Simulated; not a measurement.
Records of electronic-structure calculations.

```json
{"subject": "1T-HfS2 bilayer (AA) in a perpendicular field", "lattice_ang": [[3.4317, 0.0, 0.0], [-1.7158, 2.9719, -0.0], [0.0, 0.0, 26.3473]], "atoms": [["S", 0.6667, 0.3333, 0.3416], ["Hf", 1.0, 1.0, 0.3987], ["S", 0.3333, 0.6667, 0.4555], ["S", 0.6667, 0.3333, 0.5445], ["Hf", 0.0, 0.0, 0.6013], ["S", 0.3333, 0.6667, 0.6584]], "method": "plane-wave DFT, RPBE-D3(BJ), built-in PAW (set soft_1); PAW set soft_1 (and 2 further levels or steps)", "program": "unnamed code", "settings_of_one_run": "cutoff 420 eV, 18×18×1 k-mesh, smearing width 0.05 eV, 2 layers, stack 1T-HfS2 bilayer (AA), PAW set soft 1", "cost": "11 runs, 6.6 min in all on 4 threads of Arm Neoverse V1, shared host (the runs of this entry)", "notes": "The program’s warnings: xc potential rough in thin density. Semilocal functionals give gaps that are too small, and excitons are not included. Spin-orbit coupling is left out, which matters for the bands of elements this heavy. RPBE with D3(BJ) overbinds, and the relaxed cell is some per cent too small.", "results": {"gap_without_field": "0.499 eV", "ionisation_energy_upper_face": "5.81 eV", "electron_affinity_upper_face": "5.31 eV", "equivalent_conductor_thickness_atoms_held": "9.71 Å", "equivalent_conductor_thickness_atoms_relaxed": "9.87 Å"}}
```

[Logs are printed without paths, hosts, clocks, repeated set-up lines and the standing remarks that a program may print on its own settings, such as how far it seeks lower states.]

[Hosts, paths, dates, database ids (printed as entryN), source tags and the programs' standing remarks are cut or masked in the printed files.]

[Maps of the electrostatic potential energy from the program leave out the sawtooth potential of an applied field or a dipole correction, so their vacuum need not be flat; planar profiles and work functions include it.]
